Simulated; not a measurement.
# CN on Ir(100): change of the work function, part 3 of 5

Wanted: Δφ(θ) for CN/Ir(100), starting from the top site.

Plane-wave DFT, LDA, built-in PAW (the session's first sound run).

So far, work function, upper face (eV): step 2 (the clean slab) 5.88; step 3 (38 atoms, coverage 0.111 ML, cell 3x3) 7.20.

In doubt: Bader basins on short bonds can need a finer grid, which would bear on Bader charges.

### Step 4. Adsorbate added, k-mesh 6×6×1, coverage 0.25 ML

System of this step: CN/Ir(100). The cell holds 18 atoms: 16 Ir, 1 C and 1 N. Cell: a = 5.431 Å, b = 5.431 Å, c = 26.970 Å, α = 90.0°, β = 90.0°, γ = 90.0°. Vacuum lies along c.

Another coverage, to see how the dipoles act on each other as their distance changes.

Contents of input.yaml:

```yaml
crystal:
  lattice:
    - [5.4305800796, 0.0, 0.0]
    - [0.0, 5.4305800796, 0.0]
    - [0.0, 0.0, 26.9703478296]
  atoms:
    - { symbol: Ir, position: [0.25, 0.25, 0.333699812] }
    - { symbol: Ir, position: [0.0, 0.0, 0.4048891052] }
    - { symbol: Ir, position: [0.25, 0.25, 0.4755247312] }
    - { symbol: Ir, position: [0.0, 0.0, 0.5420897024] }
    - { symbol: Ir, position: [0.25, 0.75, 0.333699812] }
    - { symbol: Ir, position: [0.0, 0.5, 0.4048891052] }
    - { symbol: Ir, position: [0.25, 0.75, 0.4755247312] }
    - { symbol: Ir, position: [0.0, 0.5, 0.5420897024] }
    - { symbol: Ir, position: [0.75, 0.25, 0.333699812] }
    - { symbol: Ir, position: [0.5, 0.0, 0.4048891052] }
    - { symbol: Ir, position: [0.75, 0.25, 0.4755247312] }
    - { symbol: Ir, position: [0.5, 0.0, 0.5420897024] }
    - { symbol: Ir, position: [0.75, 0.75, 0.333699812] }
    - { symbol: Ir, position: [0.5, 0.5, 0.4048891052] }
    - { symbol: Ir, position: [0.75, 0.75, 0.4755247312] }
    - { symbol: Ir, position: [0.5, 0.5, 0.5420897024] }
    - { symbol: C, position: [0.0, 0.0, 0.6225484349] }
    - { symbol: "N", position: [0.0, 0.0, 0.666300188] }
kpoints:
  mp_grid: { grid: [6, 6, 1] }
hamiltonian:
  xc: lda
scf:
  occupations: { method: fermi_dirac, width: 0.1 }
  convergence: { dr2_threshold: 1.0e-08 }
efield:
  axis: 3
  dipole_correction: true
  ramp_position: 0.97
  ramp_width: 0.06
relax:
  f_tol: 0.02
  max_steps: 60
  constraints: [{ sites: [0, 1, 4, 5, 8, 9, 12, 13] }]
output:
  bader: true
  dos: { projected: true, e_range: [-8, 4] }
  write_potential: true
  write_density: true
  volumetric_format: npy
  elf: true
```

Started as:

```sh
dft run input.yaml --threads 4 --pin off --max-ram 12288MiB --backend cpu --events-out ev --progress --plain --runs-dir out
```

Numbers of over 12 decimals in the logs are rounded to 6 here.

The program printed:

```text
[...]
Crystal: 18 atoms, lattice volume = 795.388 Å³
Basis set: ecut = 420 eV, 15487 PW (Γ)
Bands: 169, of which v1, the nominal top of the filled ones, is band 141 counted from 1 (140 counted from 0)
Symmetry: 8 space group operations
[...]
k-points: 10 of 36
[...]
SCF iter   1: F=—  HF=-187216.577724 eV  |F-HF|=—  |Δ(HF+E_count)|=         —  Δρ=6.29e-3  dr2=1.32e0  ethr=1.77e-3  p=-0.370 e·Å  D=-8.41e-2 V/Å  ΔV_dip=2.27 eV  dr2_dipole=8.64e-3  V_vac-E_F(+/−)=7.76/5.49 eV  ⟨swp⟩=10.7  Hψ=8309  notcnv=0  defer=32
[...]
SCF iter  10: F=-187216.486394 eV  HF=-187216.486394 eV  |F-HF|=4.51e-9  |Δ(HF+E_count)|=   2.77e-8  Δρ=6.39e-7  dr2=5.98e-9  ethr=3.56e-12  p=-0.430 e·Å  D=-9.77e-2 V/Å  ΔV_dip=2.64 eV  dr2_dipole=8.37e-10  V_vac-E_F(+/−)=8.53/5.90 eV  ⟨swp⟩=20.1  Hψ=14372  notcnv=0
SCF 1 converged in 10 iterations: F = -187216.486394 eV  dr2 = 5.98e-9
[...]
relax step   1: F+E_penalty+E_count = -187216.48639427 eV  Δ(F+E_penalty+E_count) = +0.000e0 eV  max|allowed force component| = 3.253e0 eV/Å  Δτ_max = 0.0000 Å  (10 SCF iters, accepted)
[...]
SCF iter  10: F=-187216.941019 eV  HF=-187216.941019 eV  |F-HF|=4.74e-8  |Δ(HF+E_count)|=   4.14e-7  Δρ=8.12e-7  dr2=7.97e-9  ethr=3.56e-12  p=-0.398 e·Å  D=-9.05e-2 V/Å  ΔV_dip=2.44 eV  dr2_dipole=1.11e-10  V_vac-E_F(+/−)=8.35/5.90 eV  ⟨swp⟩=18.5  Hψ=14281  notcnv=0
SCF 2 converged in 10 iterations: F = -187216.941019 eV  dr2 = 7.97e-9
[...]
relax step   2: F+E_penalty+E_count = -187216.94101928 eV  Δ(F+E_penalty+E_count) = -4.546e-1 eV  max|allowed force component| = 6.063e-1 eV/Å  Δτ_max = 0.1904 Å  (10 SCF iters, accepted)
SCF iter   1: F=—  HF=-187216.973935 eV  |F-HF|=—  |Δ(HF+E_count)|=         —  Δρ=5.28e-3  dr2=2.87e-1  ethr=1.50e-3  p=-0.398 e·Å  D=-9.05e-2 V/Å  ΔV_dip=2.44 eV  dr2_dipole=7.50e-2  V_vac-E_F(+/−)=8.34/5.90 eV  ⟨swp⟩=4.8  Hψ=3439  notcnv=0  defer=49
[...]
SCF iter  10: F=-187216.945312 eV  HF=-187216.945312 eV  |F-HF|=3.20e-9  |Δ(HF+E_count)|=   5.99e-8  Δρ=3.29e-7  dr2=1.64e-9  ethr=3.56e-12  p=-0.396 e·Å  D=-9.00e-2 V/Å  ΔV_dip=2.43 eV  dr2_dipole=1.75e-11  V_vac-E_F(+/−)=8.32/5.89 eV  ⟨swp⟩=10.1  Hψ=11778  notcnv=0
SCF 3 converged in 10 iterations: F = -187216.945312 eV  dr2 = 1.64e-9
relax step   3: F+E_penalty+E_count = -187216.94531239 eV  Δ(F+E_penalty+E_count) = -4.293e-3 eV  max|allowed force component| = 1.896e-1 eV/Å  Δτ_max = 0.0712 Å  (10 SCF iters, accepted)
[...]
relax step   4: F+E_penalty+E_count = -187216.95481732 eV  Δ(F+E_penalty+E_count) = -9.505e-3 eV  max|allowed force component| = 2.203e-2 eV/Å  Δτ_max = 0.0294 Å  (9 SCF iters, accepted)
SCF iter   1: F=—  HF=-187216.954904 eV  |F-HF|=—  |Δ(HF+E_count)|=         —  Δρ=2.49e-4  dr2=2.75e-4  ethr=1.05e-6  p=-0.396 e·Å  D=-9.02e-2 V/Å  ΔV_dip=2.43 eV  dr2_dipole=1.77e-5  V_vac-E_F(+/−)=8.33/5.90 eV  ⟨swp⟩=3.0  Hψ=3296  notcnv=0
[...]
SCF iter   7: F=-187216.954848 eV  HF=-187216.954848 eV  |F-HF|=3.09e-9  |Δ(HF+E_count)|=   4.23e-8  Δρ=3.55e-7  dr2=2.48e-9  ethr=3.56e-12  p=-0.397 e·Å  D=-9.03e-2 V/Å  ΔV_dip=2.43 eV  dr2_dipole=1.49e-12  V_vac-E_F(+/−)=8.33/5.90 eV  ⟨swp⟩=12.0  Hψ=12385  notcnv=0
SCF 5 converged in 7 iterations: F = -187216.954848 eV  dr2 = 2.48e-9
relax step   5: F+E_penalty+E_count = -187216.95484785 eV  Δ(F+E_penalty+E_count) = -3.053e-5 eV  max|allowed force component| = 1.478e-2 eV/Å  Δτ_max = 0.0030 Å  (7 SCF iters, accepted)
[...]
SCF converged after 7 iterations
Free energy (F): -187216.954848 eV
[...]
Internal energy: -187216.216230 eV  (E = F + TS)
E sigma→0 (E₀):  -187216.585539 eV
Entropy (-TS):   -0.738618 eV (-41.034 meV/atom)
Fermi energy:    2.362720 eV
Dipole field:    D = -0.090254 V/Å  (p = -0.396718 e·Å, saw-weighted, corrected)
Work function:   Φ+ = 8.3335 eV   Φ− = 5.8993 eV
[...]
--- Forces (eV/Å), atoms counted from 1 ---
  atom   1  Ir    -0.01150286    -0.01150286     1.30746492
  atom   2  Ir    -0.00000000    -0.00000000    -1.21925821
  atom   3  Ir    -0.00054919    -0.00054919     0.00055126
  atom   4  Ir     0.00000000     0.00000000     0.00126280
  atom   5  Ir    -0.01150286     0.01150286     1.30746492
  atom   6  Ir    -0.00000000     0.00000000    -1.25927176
  atom   7  Ir    -0.00054919     0.00054919     0.00055126
  atom   8  Ir    -0.00000000    -0.00000000    -0.00184968
  atom   9  Ir     0.01150286    -0.01150286     1.30746492
  atom  10  Ir    -0.00000000    -0.00000000    -1.25927176
  atom  11  Ir     0.00054919    -0.00054919     0.00055126
  atom  12  Ir     0.00000000     0.00000000    -0.00184968
  atom  13  Ir     0.01150286     0.01150286     1.30746492
  atom  14  Ir    -0.00000000     0.00000000    -1.49320889
  atom  15  Ir     0.00054919     0.00054919     0.00055126
  atom  16  Ir     0.00000000    -0.00000000     0.00435755
  atom  17  C     -0.00000000    -0.00000000    -0.01478290
  atom  18  N      0.00000000    -0.00000000     0.01215400
  max |Σ_I F_I| component: 3.46e-4 eV/Å
--- Band table (eV; the first three rows and the last of 10) ---
  k-point 0: bands = [... 137 lower, 2.5334, 2.7240, 2.9242, 3.1162, 3.1829, 3.1829, 3.2032, 3.2170, ... 24 higher]
  k-point 1: bands = [... 137 lower, 2.5695, 2.5938, 2.7422, 2.7890, 2.8043, 2.8621, 2.9069, 3.0804, ... 24 higher]
  k-point 2: bands = [... 137 lower, 2.2271, 2.2327, 2.4144, 2.4975, 2.5300, 2.6015, 2.7935, 2.8450, ... 24 higher]
  k-point 9: bands = [... 137 lower, 1.1761, 1.3241, 1.3241, 1.5683, 1.9944, 1.9944, 2.0453, 2.0516, ... 24 higher]
--- Relaxed structure (5 steps of the walk, 5 accepted, 0 SCFs on fresh bases) ---
  F+E_penalty+E_count = -187216.95484785 eV   max|allowed force component| = 1.478e-2 eV/Å
  atoms:
    - { symbol: Ir, position: [0.250000, 0.250000, 0.333699812] }
    - { symbol: Ir, position: [0.0, 0.0, 0.404889] }
    - { symbol: Ir, position: [0.249964, 0.249964, 0.475510] }
    - { symbol: Ir, position: [1.6719257576836395e-18, 0, 0.543822] }
    - { symbol: Ir, position: [0.250000, 0.75, 0.333699812] }
    - { symbol: Ir, position: [0.0, 0.500000, 0.404889] }
    - { symbol: Ir, position: [0.249964, 0.750036, 0.475510] }
    - { symbol: Ir, position: [1.124525395343131e-19, 0.500000, 0.542206] }
    - { symbol: Ir, position: [0.75, 0.250000, 0.333699812] }
    - { symbol: Ir, position: [0.500000, 0.0, 0.404889] }
    - { symbol: Ir, position: [0.750036, 0.249964, 0.475510] }
    - { symbol: Ir, position: [0.500000, 0, 0.542206] }
    - { symbol: Ir, position: [0.75, 0.75, 0.333699812] }
    - { symbol: Ir, position: [0.500000, 0.500000, 0.404889] }
    - { symbol: Ir, position: [0.750036, 0.750036, 0.475510] }
    - { symbol: Ir, position: [0.500000, 0.500000, 0.542135] }
    - { symbol: C, position: [-7.266217358907827e-18, 0, 0.615018] }
    - { symbol: N, position: [-7.621197368298006e-18, 0, 0.658402] }
--- Bader charges: 18 sites ---
  site symbol  charge [e]  shift [e]
     0     Ir     -0.0625     0.0000
     1     Ir      0.0501     0.0000
     2     Ir      0.0621     0.0001
     3     Ir      0.1135     0.0011
     4     Ir     -0.0625     0.0000
     5     Ir      0.0459     0.0000
     6     Ir      0.0621     0.0001
     7     Ir      0.0315     0.0002
     8     Ir     -0.0625     0.0000
     9     Ir      0.0459     0.0000
    10     Ir      0.0621     0.0001
    11     Ir      0.0315     0.0002
    12     Ir     -0.0625     0.0000
    13     Ir      0.0539     0.0000
    14     Ir      0.0621     0.0001
    15     Ir     -0.0266     0.0002
    16      C      0.7025     0.0077
    17      N     -1.0467     0.0089
  estimated error of the sums over rays = 5.7e-4 e
```

The job ended after 5.5 min (4 threads of Intel Xeon Platinum 8259CL at 2.50GHz (Skylake/Cascade Lake), shared host; peak memory 3.4 GiB).

The steps of the relaxation:

```csv
step,energy less that of the first step (eV),largest force component (eV/Å)
1,0.0000,3.2534
2,-0.4546,0.6063
3,-0.4589,0.1897
4,-0.4684,0.0220
5,-0.4685,0.0148
```

The run keeps the 8 symmetry operations that it works with, so distortions that break them were not tested.

The atoms that moved most (Å):

```
atom     dx     dy      dz  length
 N18  0.000  0.000  -0.213   0.213
 C17  0.000  0.000  -0.203   0.203
 Ir4  0.000  0.000   0.047   0.047
```

Final coordinates:

```
Ir C N
1.0
     5.43058    0.00000    0.00000
     0.00000    5.43058    0.00000
     0.00000    0.00000   26.97035
Ir C N
16 1 1
Direct
  0.25000 0.25000 0.33370
  0.00000 0.00000 0.40489
  0.24996 0.24996 0.47551
  0.00000 0.00000 0.54382
  0.25000 0.75000 0.33370
  0.00000 0.50000 0.40489
  0.24996 0.75004 0.47551
  0.00000 0.50000 0.54221
  0.75000 0.25000 0.33370
  0.50000 0.00000 0.40489
  0.75004 0.24996 0.47551
  0.50000 0.00000 0.54221
  0.75000 0.75000 0.33370
  0.50000 0.50000 0.40489
  0.75004 0.75004 0.47551
  0.50000 0.50000 0.54213
  0.00000 0.00000 0.61502
  0.00000 0.00000 0.65840
```

This step gave:

* energy at zero smearing: -187216.5855 eV
* work function, upper face: 8.334 eV
* work function, lower face: 5.899 eV
* dipole along the normal: -0.3967 e·Å
* step between the vacuum levels: 2.434 eV

The density of states has structure finer than the step of the table below, so its rows give means over 0.25 eV, whole bins alone (the curve runs from -8 to 1.98 eV). Peaks (eV: height): -3.700: 59.6, -3.430: 44.7, -3.160: 49.6, -2.290: 40.3, -2.140: 37.6, -2.020: 42.9, -1.920: 35.4.

Density of states against energy, zero at the Fermi level; means over each step:

| energy (eV) | density of states (states/eV a cell) |
| --- | --- |
| -7.75 | 6.49 |
| -7.50 | 9.82 |
| -7.25 | 10.4 |
| -7.00 | 13.2 |
| -6.75 | 18.7 |
| -6.50 | 15.9 |
| -6.25 | 17.1 |
| -6.00 | 16.5 |
| -5.75 | 16.6 |
| -5.50 | 17.8 |
| -5.25 | 14.0 |
| -5.00 | 16.1 |
| -4.75 | 13.5 |
| -4.50 | 18.8 |
| -4.25 | 20.1 |
| -4.00 | 16.0 |
| -3.75 | 24.5 |
| -3.50 | 32.4 |
| -3.25 | 23.3 |
| -3.00 | 19.7 |
| -2.75 | 19.0 |
| -2.50 | 16.5 |
| -2.25 | 24.7 |
| -2.00 | 29.2 |
| -1.75 | 19.0 |
| -1.50 | 19.0 |
| -1.25 | 20.6 |
| -1.00 | 22.1 |
| -0.75 | 24.2 |
| -0.50 | 18.6 |
| -0.25 | 23.2 |
| 0.00 | 23.9 |
| 0.25 | 18.4 |
| 0.50 | 16.2 |
| 0.75 | 19.9 |
| 1.00 | 23.4 |
| 1.25 | 14.9 |
| 1.50 | 9.12 |
| 1.75 | 4.97 |

Projected DOS per atom over height of the atomic layer and energy from the Fermi level. Layers: Ir4 Ir4 Ir4 Ir4 C N from below.

Ten even steps from '_' (0.02 states/eV) to '@' (2.25 states/eV), each cell a mean:
```
........____
::------____
++****++____
++======____
%%====**__..
##==--**__::
%%==--##..--
++==--**..--
@@==--++..@@
##==::**::@@
++::--**----
**++++**--::
++##%%**::..
==++++==..__
==++==--____
--==----____
--++====____
--++==--..__
::++**--____
..++##--..__
__--==....__
__::::..::__
```
Columns: height of the atomic layer (Å) from 9 to 17.8 (not evenly spaced); rows upwards: energy from the Fermi level (eV) from -7.96 to 1.95.

Valence density in the ca plane at fractional y = 0.000, with atoms of Ir and C and N within 0.2 Å of it. It is the smooth field of the valence electrons, not physical close to the nuclei.

Ten steps, logarithmic in the rise over the least value, from '0' (0.0 e/Å³) to '9' (9.0 e/Å³), each cell a mean:
```
01122247999642223689975566777641000000000000
11223335787533333467754444555421000000000000
12233333444333333344432222222110000000000000
12333333343333333333332110000000000000000000
11233334565433333456542100000000000000000000
01222346898633233689863100000000000000000000
01122247999742224799984200000000000000000000
01122247999642224699974100000000000000000000
01223335787533333577752100000000000000000000
12233333444333333344432100000000000000000000
12333333343333333333332111111100000000000000
11233334565433333456543333333310000000000000
01222346898633223589874555666531000000000000
01122247999742223699985667788742000000000000
```
Columns run along c (16.0 Å, from fractional 0.28 to 0.88 of the cell), rows up along a (5.4 Å). Atoms in or near the plane, at fractional coordinates: Ir at (0.40, 0.00), Ir at (0.54, 0.00), Ir at (0.40, 0.50), Ir at (0.54, 0.50), C at (0.62, 0.00), N at (0.66, 0.00).

Electrostatic potential energy in the ca plane at fractional y = 0.000, with atoms of Ir and C and N within 0.2 Å of it. With pseudopotentials it is smooth inside the atoms' cores, unlike the true potential.

Ten even steps from '0' (-67 eV) to '9' (10 eV), each cell a mean:
```
99999984000489998510037611421599999999999999
99999986434789988743368877877899999999999999
99988998878888888887789999999999999999999999
99988898888898888888899999999999999999999999
99999988656888888865689999999999999999999999
99999985202589998620158999999999999999999999
99999973000489998400037999999999999999999999
99999984000489998510037999999999999999999999
99999986434789998743368999999999999999999999
99988998878888888887889999999999999999999999
99988898888898888888899999999999999999999999
99999988656888888865678988999999999999999999
99999985202589998621147744654799999999999999
99999973000489998400026500210499999999999999
```
Columns run along c (16.0 Å, from fractional 0.28 to 0.88 of the cell; values clipped at the 3rd and 97th percentile), rows up along a (5.4 Å). Atoms in or near the plane, at fractional coordinates: Ir at (0.40, 0.00), Ir at (0.54, 0.00), Ir at (0.40, 0.50), Ir at (0.54, 0.50), C at (0.62, 0.00), N at (0.66, 0.00).

ELF in the ca plane at fractional y = 0.000, with atoms of Ir and C and N within 0.2 Å of it. It is the smooth field of the valence electrons, not physical close to the nuclei.

Values, 8 rows by 16 columns, each cell a mean:
```
0.25 0.49 0.51 0.25 0.24 0.56 0.49 0.61 0.69 0.88 0.59 0.06 0.00 0.00 0.00 0.00
0.30 0.30 0.31 0.31 0.31 0.31 0.33 0.41 0.51 0.63 0.32 0.02 0.00 0.00 0.00 0.00
0.30 0.32 0.34 0.30 0.29 0.36 0.29 0.07 0.08 0.14 0.05 0.00 0.00 0.00 0.00 0.00
0.23 0.53 0.54 0.22 0.28 0.57 0.49 0.11 0.00 0.00 0.00 0.00 0.00 0.00 0.00 0.00
0.25 0.49 0.51 0.24 0.28 0.56 0.43 0.09 0.01 0.01 0.00 0.00 0.00 0.00 0.00 0.00
0.30 0.30 0.31 0.31 0.30 0.31 0.29 0.11 0.17 0.25 0.10 0.01 0.00 0.00 0.00 0.00
0.30 0.32 0.34 0.30 0.30 0.36 0.35 0.56 0.64 0.76 0.41 0.03 0.00 0.00 0.00 0.00
0.23 0.53 0.54 0.23 0.21 0.56 0.53 0.52 0.61 0.88 0.63 0.07 0.00 0.00 0.00 0.00
```
Columns run along c (16.0 Å, from fractional 0.34 to 0.93 of the cell), rows up along a (5.4 Å). Atoms in or near the plane, at fractional coordinates: Ir at (0.40, 0.00), Ir at (0.54, 0.00), Ir at (0.40, 0.50), Ir at (0.54, 0.50), C at (0.62, 0.00), N at (0.66, 0.00).

The relaxation took 5 steps and lowered the energy by 0.47 eV; the largest force on the free atoms ends at 0.015 eV/Å.

By hand: a sheet of dipoles makes a step −p/(ε₀A) in the electron's potential. With e/ε₀ = 180.95 V·Å, p = -0.3967 e·Å and A = 29.49 Å², that is −180.95 × (-0.3967) / 29.49 = +2.434 eV, and the two vacuum levels of the run differ by +2.434 eV.

The covered face has 8.33 eV, +2.45 eV against the clean one; the bare back face has moved by -0.01 eV, a measure of how thin the slab is.

### Step 5. The covered slab, k-mesh 6×6×1, coverage 0.5 ML

System of this step: CN/Ir(100). The cell holds 20 atoms: 16 Ir, 2 C and 2 N. Cell: a = 5.431 Å, b = 5.431 Å, c = 26.970 Å, α = 90.0°, β = 90.0°, γ = 90.0°. Vacuum lies along c.

Another coverage, to see how the dipoles act on each other as their distance changes.

input.yaml: that of step 4 with these lines changed.

```diff
@@ -23,3 +23,5 @@
     - { symbol: C, position: [0.0, 0.0, 0.6225484349] }
+    - { symbol: C, position: [0.5, 0.5, 0.6225484349] }
     - { symbol: "N", position: [0.0, 0.0, 0.666300188] }
+    - { symbol: "N", position: [0.5, 0.5, 0.666300188] }
 kpoints:
@@ -46,2 +48 @@
   volumetric_format: npy
-  elf: true
```

The program printed:

```text
[...]
Crystal: 20 atoms, lattice volume = 795.388 Å³
Basis set: ecut = 420 eV, 15487 PW (Γ)
Bands: 174, of which v1, the nominal top of the filled ones, is band 145 counted from 1 (144 counted from 0)
Symmetry: 16 space group operations
[...]
k-points: 10 of 36
[...]
2     Ir      0.0423     0.0001
     3     Ir      0.1194     0.0011
     4     Ir     -0.0617     0.0000
     5     Ir      0.0431     0.0000
     6     Ir      0.0423     0.0001
     7     Ir      0.0962     0.0002
[...]
16      C      0.6937     0.0072
    17      C      0.6937     0.0072
    18      N     -0.9685     0.0084
    19      N     -0.9685     0.0084
  estimated error of the sums over rays = 5.5e-4 e
[key lines of the parts left out:]
SCF converged after 6 iterations
Free energy (F): -187832.625640 eV
Fermi energy:    2.210390 eV
Dipole field:    D = -0.130374 V/Å  (p = -0.573073 e·Å, saw-weighted, corrected)
Work function:   Φ+ = 9.4288 eV   Φ− = 5.9126 eV
```

Elapsed: 6 min, on 4 threads; peak memory 3.5 GiB.

The steps of the relaxation:

| step | energy less that of the first step (eV) | largest force component (eV/Å) |
| --- | --- | --- |
| 1 | 0.0000 | 3.3575 |
| 2 | -0.9429 | 0.8614 |
| 3 | -0.9656 | 0.2520 |
| 4 | -0.9904 | 0.0342 |
| 5 | -0.9905 | 0.0318 |
| 6 | -0.9905 | 0.0009 |

The run keeps the 16 symmetry operations that it works with, so distortions that break them were not tested.

The atoms that moved most (Å):

| atom | dx | dy | dz | length |
| --- | --- | --- | --- | --- |
| N19 | 0.000 | 0.000 | -0.218 | 0.218 |
| N20 | 0.000 | 0.000 | -0.218 | 0.218 |
| C17 | 0.000 | 0.000 | -0.211 | 0.211 |
| C18 | 0.000 | 0.000 | -0.211 | 0.211 |
| Ir4 | 0.000 | 0.000 | 0.045 | 0.045 |
| Ir16 | 0.000 | 0.000 | 0.045 | 0.045 |
| Ir12 | 0.000 | 0.000 | 0.006 | 0.006 |
| Ir8 | 0.000 | 0.000 | 0.006 | 0.006 |

The relaxed structure:

```xyz
20
Lattice="5.4306 0.0000 0.0000 0.0000 5.4306 0.0000 0.0000 0.0000 26.9703" Properties=species:S:1:pos:R:3
Ir    1.3576    1.3576    9.0000
Ir    0.0000    0.0000   10.9200
Ir    1.3576    1.3576   12.8271
Ir    0.0000    0.0000   14.6650
Ir    1.3576    4.0729    9.0000
Ir    0.0000    2.7153   10.9200
Ir    1.3576    4.0729   12.8271
Ir    0.0000    2.7153   14.6259
Ir    4.0729    1.3576    9.0000
Ir    2.7153    0.0000   10.9200
Ir    4.0729    1.3576   12.8271
Ir    2.7153    0.0000   14.6259
Ir    4.0729    4.0729    9.0000
Ir    2.7153    2.7153   10.9200
Ir    4.0729    4.0729   12.8271
Ir    2.7153    2.7153   14.6650
C     0.0000    0.0000   16.5797
C     2.7153    2.7153   16.5797
N     0.0000    0.0000   17.7521
N     2.7153    2.7153   17.7521
```

The relaxation took 6 steps and lowered the energy by 0.99 eV; the largest force on the free atoms ends at 9.2e-4 eV/Å.

The covered face has 9.43 eV, +3.54 eV against the clean one; the bare back face has moved by +0.01 eV, a measure of how thin the slab is.

(Part 3 of 5 ends here.)

[Logs are printed without paths, hosts, clocks, repeated set-up lines and the standing remarks that a program may print on its own settings, such as how far it seeks lower states.]

[Hosts, paths, dates, database ids (printed as entryN), source tags and the programs' standing remarks are cut or masked in the printed files.]

[Maps of the electrostatic potential energy from the program leave out the sawtooth potential of an applied field or a dipole correction, so their vacuum need not be flat; planar profiles and work functions include it.]

[The density of states shown here was stored with 400 of the rows of the run's finer table, so its peaks can read low, often by over a quarter, or be missed, and its means over a window can be off by a tenth or more.]
